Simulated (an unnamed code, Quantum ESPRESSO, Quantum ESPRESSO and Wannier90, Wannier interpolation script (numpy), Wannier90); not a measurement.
**Berry curvature and Hall response of 1 ML Cr on Nb(001), 1 substrate layers**

How large a transverse current does the Berry curvature of 1 ML Cr on Nb(001), 1 substrate layers drive, and how does it follow the filling?

Calculated with Quantum ESPRESSO and Wannier90; PBE, plane waves, spinors with spin–orbit coupling; Wannier interpolation.

Most raw output is cut from this account.

## 1. Starting point

The cell holds 2 atoms: 1 Nb and 1 Cr. Its edges and angles: a = 3.328 Å, b = 3.328 Å, c = 15.366 Å, α = 90.0°, β = 90.0°, γ = 90.0°. pseudomorphic film on a typed substrate lattice, hard-sphere layer spacings, unrelaxed, 14 A of vacuum. Vacuum lies along c.

 

## 2. SCF on spinors

Anomalous and spin Hall currents need spin–orbit coupling here, so the states are spinors from the start. The run fixes the density and the energy scale for the windows of the Wannier step. With the coupling on, the direction of the moments lowers the symmetry and decides which components may be finite.

Starting order: parallel moments, majority spin along (0.00, 0.00, 1.00).

File scf.in:

```
&control
  calculation = 'scf', prefix = 'w', outdir = './tmp', pseudo_dir = './pseudo'
/
&system
  ibrav = 0, nat = 2, ntyp = 2
  ecutwfc = 80
  occupations = 'smearing', smearing = 'fd', degauss = 0.003675
  nbnd = 55
  noncolin = .true., lspinorb = .true.
  starting_magnetization(2) = 0.268, angle1(2) = 0.0000, angle2(2) = 0.0000
/
&electrons
  conv_thr = 1e-09, mixing_beta = 0.4, mixing_mode = 'plain', electron_maxstep = 100
/
CELL_PARAMETERS angstrom
 3.32790000 0.00000000 0.00000000
 0.00000000 3.32790000 0.00000000
 0.00000000 0.00000000 15.36620200
ATOMIC_SPECIES
 Nb 1.0 Nb.upf
 Cr 1.0 Cr.upf
ATOMIC_POSITIONS crystal
 Nb 0.00000000 0.00000000 0.45554500
 Cr 0.50000000 0.50000000 0.54445500
K_POINTS automatic
 6 6 1 0 0 0
```

Started as:

```
$ OMP_NUM_THREADS=1 mpirun -n 2 pw.x -nk 2 -in scf.in > scf.out
```

The job ended after 3 min (2 MPI ranks of Arm Neoverse V2, shared host; 6.1 min of CPU time).

Numbers from this step:

| Quantity | Value |
| --- | --- |
| Fermi energy | 0.3639 eV |
| magnetization | 0, 0, 1.19 μB |
| absolute magnetization | 5.09 μB |

Spin moment in the sphere by atom:

| atom | x (μB) | y (μB) | z (μB) | size |
| --- | --- | --- | --- | --- |
| Nb1 | 0.00 | 0.00 | -1.20 | 1.20 |
| Cr2 | 0.00 | 0.00 | 2.88 | 2.88 |

The run ends ferrimagnetic, in the typed pattern.

## 3. Reference path

A path that lies mostly off the mesh serves as the test of the interpolation.

File bands.in:

```
&control
  calculation = 'bands', prefix = 'w', outdir = './tmp', pseudo_dir = './pseudo', verbosity = 'low'
/
&system
  ibrav = 0, nat = 2, ntyp = 2
  ecutwfc = 80
  occupations = 'smearing', smearing = 'fd', degauss = 0.003675
  nbnd = 55
  noncolin = .true., lspinorb = .true.
  starting_magnetization(2) = 0.268, angle1(2) = 0.0000, angle2(2) = 0.0000
/
&electrons
  conv_thr = 1e-09, mixing_beta = 0.4, mixing_mode = 'plain', electron_maxstep = 100, diago_full_acc = .true.
/
CELL_PARAMETERS angstrom
 3.32790000 0.00000000 0.00000000
 0.00000000 3.32790000 0.00000000
 0.00000000 0.00000000 15.36620200
ATOMIC_SPECIES
 Nb 1.0 Nb.upf
 Cr 1.0 Cr.upf
ATOMIC_POSITIONS crystal
 Nb 0.00000000 0.00000000 0.45554500
 Cr 0.50000000 0.50000000 0.54445500
K_POINTS crystal_b
4
 0.00000000 0.00000000 0.00000000 10
 0.00000000 0.50000000 0.00000000 10
 0.50000000 0.50000000 0.00000000 10
 0.00000000 0.00000000 0.00000000 10
```

Started as:

```
$ OMP_NUM_THREADS=1 mpirun -n 2 pw.x -nk 2 -in bands.in > bands.out
```

The job ended after 5.2 min (2 MPI ranks; 10 min of CPU time).

## 4. States on the Wannier mesh

This interface needs every point of a uniform mesh, without symmetry, and many empty states for the outer window.

File nscf.in:

```
&control
  calculation = 'nscf', prefix = 'w', outdir = './tmp', pseudo_dir = './pseudo', verbosity = 'low'
/
&system
  ibrav = 0, nat = 2, ntyp = 2
  ecutwfc = 80
  occupations = 'smearing', smearing = 'fd', degauss = 0.003675
  nbnd = 176
  noncolin = .true., lspinorb = .true.
  starting_magnetization(2) = 0.268, angle1(2) = 0.0000, angle2(2) = 0.0000
  nosym = .true., noinv = .true.
/
&electrons
  conv_thr = 1e-09, mixing_beta = 0.4, mixing_mode = 'plain', electron_maxstep = 100, diago_full_acc = .true.
/
CELL_PARAMETERS angstrom
 3.32790000 0.00000000 0.00000000
 0.00000000 3.32790000 0.00000000
 0.00000000 0.00000000 15.36620200
ATOMIC_SPECIES
 Nb 1.0 Nb.upf
 Cr 1.0 Cr.upf
ATOMIC_POSITIONS crystal
 Nb 0.00000000 0.00000000 0.45554500
 Cr 0.50000000 0.50000000 0.54445500
K_POINTS crystal
16
 0.0000000000 0.0000000000 0.0000000000 0.06250000
 0.0000000000 0.2500000000 0.0000000000 0.06250000
 0.0000000000 0.5000000000 0.0000000000 0.06250000
 ... (the rest of the uniform mesh)
```

Started as:

```
$ OMP_NUM_THREADS=1 mpirun -n 2 pw.x -nk 2 -in nscf.in > nscf.out
```

The job ended after 15 min (2 MPI ranks; 29 min of CPU time).

## 5. Overlaps, projections and spin matrices

Overlaps between neighbouring points give spreads and the position operator; the spin matrices serve the spin current.

File pw2wan.in:

```
&inputpp
  outdir = './tmp', prefix = 'w', seedname = 'w'
  write_mmn = .true., write_amn = .true., write_spn = .true., spn_formatted = .true.
/
```

Started as:

```
$ OMP_NUM_THREADS=1 mpirun -n 2 pw2wannier90.x -in pw2wan.in > pw2wannier90.out
```

It took 91 s on 2 MPI ranks.

## 6. Wannier90

The subspace is chosen for smoothness across the zone with the frozen states kept; with no localisation steps the functions are the projections of the trial orbitals on that subspace.

File w.win:

```
num_wann = 36
num_bands = 160
exclude_bands = 1-16
dis_win_max = 31.23
dis_froz_max = 3.36
dis_num_iter = 100
dis_conv_tol = 1e-7
dis_mix_ratio = 0.8
num_iter = 0
conv_tol = 1e-6
conv_window = 4
num_print_cycles = 50
guiding_centres = true
spinors = true
spn_formatted = true
write_u_matrices = true
begin projections
f=0.000000,0.000000,0.455545:s;p;d
f=0.500000,0.500000,0.544455:s;p;d
end projections
begin unit_cell_cart
ang
 3.32790000 0.00000000 0.00000000
 0.00000000 3.32790000 0.00000000
 0.00000000 0.00000000 15.36620200
end unit_cell_cart
begin atoms_frac
Nb 0.00000000 0.00000000 0.45554500
Cr 0.50000000 0.50000000 0.54445500
end atoms_frac
mp_grid = 4 4 1
begin kpoints
 0.0000000000 0.0000000000 0.0000000000
 0.0000000000 0.2500000000 0.0000000000
 0.0000000000 0.5000000000 0.0000000000
 ... (the rest of the uniform mesh)
end kpoints
```

Started as:

```
$ OMP_NUM_THREADS=1 mpirun -n 2 wannier90.x w > wannier90.out
```

Wannier90's subspace iteration was stopped at its cap, which is common practice; the check of the interpolation is the first test of the model.

Read from the output:

- gauge-invariant spread: 36.26 Å²
- diagonal spread: 0.08647 Å²
- off-diagonal spread: 28.52 Å²
- total spread: 64.87 Å²

## 7. Check of the interpolation

Before any sum the model is held against the path.

File w.win:

```
(the same file with)
geninterp = true
```

Started as:

```
$ OMP_NUM_THREADS=1 postw90.x w > geninterp.out
```

Wannier model against the run's bands. Electronic bands along the path, in eV, zero at the Fermi level; # counts the bands kept:

| point | #8 | #9 | #10 | #11 | #12 | #13 | #14 | #15 |
| --- | --- | --- | --- | --- | --- | --- | --- | --- |
| Γ | -0.95 | -0.92 | -0.54 | -0.41 | 0.57 | 0.62 | 0.71 | 0.72 |
| halfway | -1.27 | -1.08 | -0.78 | 0.00 | 0.31 | 0.34 | 0.60 | 0.96 |
| X | -0.81 | -0.69 | -0.49 | -0.43 | -0.08 | 0.41 | 1.12 | 1.38 |
| halfway | -1.10 | -0.87 | -0.25 | -0.04 | 0.02 | 0.73 | 0.85 | 1.37 |
| M | -0.80 | -0.23 | -0.03 | 0.10 | 0.10 | 1.24 | 1.31 | 1.75 |
| halfway | -1.28 | -1.06 | -0.85 | -0.48 | -0.11 | 0.46 | 1.03 | 1.11 |
| Γ | -0.95 | -0.92 | -0.54 | -0.41 | 0.57 | 0.62 | 0.71 | 0.72 |

The same for DFT:

| point | #8 | #9 | #10 | #11 | #12 | #13 | #14 | #15 |
| --- | --- | --- | --- | --- | --- | --- | --- | --- |
| Γ | -0.95 | -0.92 | -0.54 | -0.41 | 0.57 | 0.62 | 0.71 | 0.72 |
| X | -0.81 | -0.69 | -0.49 | -0.43 | -0.08 | 0.41 | 1.12 | 1.38 |
| M | -0.80 | -0.23 | -0.03 | 0.10 | 0.10 | 1.24 | 1.31 | 1.75 |
| Γ | -0.95 | -0.92 | -0.54 | -0.41 | 0.57 | 0.62 | 0.71 | 0.72 |

This step gave:

```
miss along the path near the Fermi energy, r.m.s.  : 0.0199 eV
miss along the path near the Fermi energy, largest : 0.1039 eV
```

## 8. Hall conductivity by postw90

postw90 sums the same curvature point by point at zero temperature, here on a coarse mesh as a check of size and sign.

File w.win:

```
(the same file with)
berry = true
berry_task = ahc
berry_kmesh = 48 48 1
berry_curv_adpt_kmesh = 3
berry_curv_adpt_kmesh_thresh = 100
fermi_energy_min = -0.6361
fermi_energy_max = 1.3639
fermi_energy_step = 0.1
```

Started as:

```
$ OMP_NUM_THREADS=1 mpirun -n 2 postw90.x w > ahc.out
```

T = 0 K, mesh [48, 48, 1]. Anomalous Hall conductivity, xy against shift of the Fermi energy, zero at the Fermi energy typed for the model:

| shift of the Fermi energy (eV) | anomalous Hall conductivity, xy (e²/h) |
| --- | --- |
| -1.000 | -0.027 |
| -0.900 | 0.053 |
| -0.800 | 0.667 |
| -0.700 | 0.185 |
| -0.600 | 0.088 |
| -0.500 | 0.142 |
| -0.400 | 0.127 |
| -0.300 | 0.043 |
| -0.200 | -0.232 |
| -0.100 | -2.98 |
| 0.000 | -3.43 |
| 0.100 | -0.61 |
| 0.200 | 0.711 |
| 0.300 | 0.606 |
| 0.400 | 0.002 |
| 0.500 | 0.315 |
| 0.600 | 0.777 |
| 0.700 | -2.44 |
| 0.800 | -0.086 |
| 0.900 | 0.361 |
| 1.000 | 0.819 |

The scan is centred on the Fermi energy typed for the model. At zero temperature and on this coarse mesh it is a rough check: at zero shift it gives -3.431 against -0.883 from the script's dense sum, whose Fermi energy is moved by -24 meV.

## 9. Berry-phase sums

Now the model is summed over the zone. Several meshes show the convergence; the finer ones use the symmetry of the state to skip equivalent points.

A script takes Wannier90's subspace and gauge as they are, with no iterations of its own, and reads the exact spin matrices. Pairs of states closer than 0.02 eV are damped in the spin and orbital sums (the key broadening serves the optics alone). Meshes are rounded to multiples of the Wannier mesh, and the results are averaged over the point group, which imposes its zeros and equalities. The cell holds 15.4 Å along the normal, vacuum included. Logs give S/cm of that cell; tables and results give the sheet's conductance, and components with a current or field along the normal have no meaning. The axis is that of the majority spin, which the programs print as a positive magnetization.

File berry.in:

```
seed = w
model = wannier90
reduce_mesh = true
fermi_energy = 0.36387
temperature = 300
threads = 2
electrons = 11
moments = 0.000 0.000 -1.195  -0.000 -0.000 2.881
meshes = 48 48 1  104 104 1  156 156 1
outer_window = -4.5 31.23
frozen_window = -4.5 3.36
broadening = 0.05
plane = -0.5 -0.5 -0.0  1 0 0  0 1 0
plane_points = 61
node_window = 0.2
node_mesh = 14
```

Started as:

```
$ python berry.py berry.in
```

The job ended after 14 s (2 threads; peak memory 0.24 GiB; 24 s of CPU time).

Counting electrons on the dense mesh moves the Fermi energy by -24 meV from the typed one; the mesh and smearing of the self-consistent run and the miss of the model all enter. All sums of the script use the moved value.

The model follows the run's bands within 1.5 eV of the Fermi energy to 20 meV r.m.s. and 104 meV at worst, inside the 50 and 400 meV that were set as limits.

On the meshes from coarse to fine the Hall conductance at 300 K reads -1.625, -1.368 and -0.883 e²/h. The last step changes it by about 55 %, so the sum is not converged.

On the meshes from coarse to fine the spin Hall component z:xy at 300 K reads 0.438, 0.387 and 0.302 (hbar/e) e²/h. The last step changes it by about 28 %, so the sum is not converged.

T = 300 K, mesh [156, 156, 1]. Anomalous Hall conductivity, xy against shift of the Fermi energy, zero at the neutral filling:

| shift of the Fermi energy (eV) | anomalous Hall conductivity, xy (e²/h) |
| --- | --- |
| -1.50 | -0.01 |
| -1.35 | 0.658 |
| -1.20 | 0.029 |
| -1.05 | 0.125 |
| -0.95 | 0.146 |
| -0.80 | 0.583 |
| -0.65 | 0.081 |
| -0.50 | 0.082 |
| -0.35 | 0.054 |
| -0.20 | -0.12 |
| -0.05 | -0.697 |
| 0.00 | -0.883 |
| 0.05 | -0.731 |
| 0.20 | 0.53 |
| 0.35 | 0.447 |
| 0.50 | 0.33 |
| 0.65 | 0.553 |
| 0.80 | -0.309 |
| 0.95 | 0.503 |
| 1.05 | 1.03 |
| 1.20 | 2.27 |
| 1.35 | 0.269 |
| 1.50 | -0.088 |

T = 300 K, mesh [156, 156, 1]. Table of spin Hall conductivity, z:xy by shift of the Fermi energy, zero at the neutral filling:

| shift of the Fermi energy (eV) | spin Hall conductivity, z:xy ((hbar/e) e²/h) |
| --- | --- |
| -1.50 | -0.111 |
| -1.35 | -0.157 |
| -1.20 | -0.416 |
| -1.05 | -0.157 |
| -0.95 | -0.016 |
| -0.80 | -0.175 |
| -0.65 | -0.009 |
| -0.50 | 0.061 |
| -0.35 | 0.065 |
| -0.20 | 0.048 |
| -0.05 | -0.002 |
| 0.00 | 0.302 |
| 0.05 | 0.355 |
| 0.20 | 0.234 |
| 0.35 | 0.233 |
| 0.50 | 0.281 |
| 0.65 | 1.00 |
| 0.80 | 0.74 |
| 0.95 | 0.021 |
| 1.05 | -0.252 |
| 1.20 | -0.669 |
| 1.35 | 0.027 |
| 1.50 | 0.14 |

Sign(Ω) log10(1 + |Ω|/Å²), Ω along z of the filled states over k along [1.0, 0.0, 0.0] and k along [0.0, 1.0, 0.0].

Ten even steps from '_' (-0.71) to '@' (1.23), each cell a mean:
```
--========++%%%%##++====::========::====++##%%%%++++++==++--
++------------========++==--------==++++====------====--==++
++--------..::----==++----------------++++==--::..------==++
==----::____::----------::::::::::::----====--::____::----==
@@==--::....----------....::::::::....----------....::--==%%
@@==----::----------::..::::----::::..::----------------==@@
##======--------==++--------------------++==------========##
++====++----------==----==========------==----------++++==++
==++++----::....::------==============----::....::----++++==
::==----::....::----====================----::....::------::
====----::::::----========================----::::::::----==
==----::::::::----========================----::::::::----==
::==----::....::----====================----::....::------::
==++++----::....::----================----::....::----++++==
====++++----------==------========------==--------==++++==++
##========------==++--------------------++==------==++====##
@@==----------------::..::::----::::..::----------------==@@
%%--::::..::----------....::::::::....----------::..::::--%%
++==--::____..--====----::::::::::::----====--::____::--==++
++====----..::--==++++--------------==++++==--::..----====++
++==----------======++++==--------==++++====------========++
--++========%%@@##++====::==------::====++##%%%%++++++++++--
```
Columns: k along [1.0, 0.0, 0.0] from -0.5 to 0.5; rows upwards: k along [0.0, 1.0, 0.0] from -0.5 to 0.5.

## 10. What came out

```
state                                                     : ferrimagnetic
anomalous Hall conductivity at 300 K, σ_xy                : -0.883 e²/h
anomalous Nernst conductivity at 300 K                    : 0.76 nA/K, in doubt
spin Hall conductivity z:xy (spin:current,field) at 300 K : 0.302 (hbar/e) e²/h
Wannier functions                                         : 36, miss along the path 20 meV r.m.s. near the Fermi energy
```

**Reading.** At 300 K the intrinsic Hall conductivity of the sheet is -0.883 e²/h (in doubt, see below). The spin Hall conductivity z:xy is 0.302 (hbar/e) e²/h. Within ±1.0 eV this spin Hall component is largest in size, about 1.4, with the Fermi energy shifted by 0.70 eV, and it changes sign in that range; away from zero shift the mesh wasn't checked. In doubt: the Hall value (not converged in the mesh), the Nernst value (not converged in the mesh) and the spin Hall value (not converged in the mesh). A shift of the Fermi energy by ±0.1 eV moves the largest component between -0.883 and -0.126 e²/h, so doping, disorder or another functional can change it much. The curvature is concentrated in small spots (up to 759 Å² on the map), which is why the sums need dense meshes. In the results only the spin Hall component with the spin along the moments is given; where spin–orbit splittings are small, it also hangs on the damping of close pairs (0.02 eV here). Only the intrinsic part is computed; wherever there are carriers, scattering adds side-jump and skew parts of either sign. The typed magnetic state was kept; it was not shown to be the lowest, and a real sample may order otherwise. The atoms were not relaxed.

[Logs and program files are shortened in this print: banners, set-up blocks, solver, clock and traceback lines can be left out without a mark of their own.]

[Logs are printed without paths, hosts, clocks, repeated set-up lines and the standing remarks that a program may print on its own settings, such as how far it seeks lower states.]

[Hosts, paths, dates, database ids (printed as entryN), source tags and the programs' standing remarks are cut or masked in the printed files.]

[Where a cell is said to come from a database of computed structures, the database is the Materials Project.]

[Lattice constants of own cells that a recipe calls measured were typed without a cited source.]

[This study's Quantum ESPRESSO runs used version 7.5.]
